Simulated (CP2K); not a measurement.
Consider pyrazole at its PBE geometry (Å).

```xyz
9

C     0.1569    1.0024    0.1168
C     1.2270    0.0949   -0.0625
N     0.7963   -1.1686   -0.1966
N    -0.5493   -1.0658   -0.1031
C    -0.9829    0.2136    0.0863
H     0.2054    2.0763    0.2508
H     2.2926    0.2983   -0.0997
H    -1.1105   -1.9061   -0.1755
H    -2.0354    0.4551    0.1836
```

Method: CP2K XAS_TDP, all-electron GAPW, PBEh(45%), aug-cc-pVDZ, TDA, GW2X-corrected core level, no relativity.

Q: Where do the N K-edge lines lie, and how strong are they?

Leading lines: N3 401.00 eV and N4 403.06 eV. The leading line of an atom is its first one with 35 % of the strongest within 2.5 eV of its lowest line over the strength cut. Core ionisation energies at this level: N3 405.96 and N4 407.38 eV.

The first six lines of each atom with a strength over 0.0015:

```csv
atom,energy (eV),states,"strength, one atom",above the computed threshold
N3 (bonded to C and N),401.00,1,0.0505,
,404.24,1,0.0041,
,405.04,1,0.0039,
,405.23,1,0.0037,
,405.56,1,0.0115,
,406.19,1,0.0100,yes
"N4 (bonded to C, N and H)",403.06,1,0.0354,
,404.63,1,0.0154,
,407.16,1,0.0048,
,407.21,1,0.0030,
,407.49,1,0.0042,yes
,407.90,1,0.0180,yes
```

Lines are vertical, at one geometry, with no vibrational structure. GW2X ionisation energies and lines can be off by 1 to 2 eV either way, and a good line position may hide errors that cancel. These values hold no scalar relativity, about 0.2 eV for N 1s. Rydberg lines, and the discretised continuum above threshold, depend on the basis and the box.

Cost of the run (CP2K, core-level spectrum, PBEh(45%), all-electron, C3H4N2, 9 atoms, basis aug-cc-pVDZ): 12 s of wall time on 4 threads of Arm Neoverse V2, shared host.

[Banner, clock and machine lines of the logs are left out without a mark of their own.]

[Logs are printed without paths, hosts, clocks, repeated set-up lines and the standing remarks that a program may print on its own settings, such as how far it seeks lower states.]

[Hosts, paths, dates, database ids (printed as entryN), source tags and the programs' standing remarks are cut or masked in the printed files.]
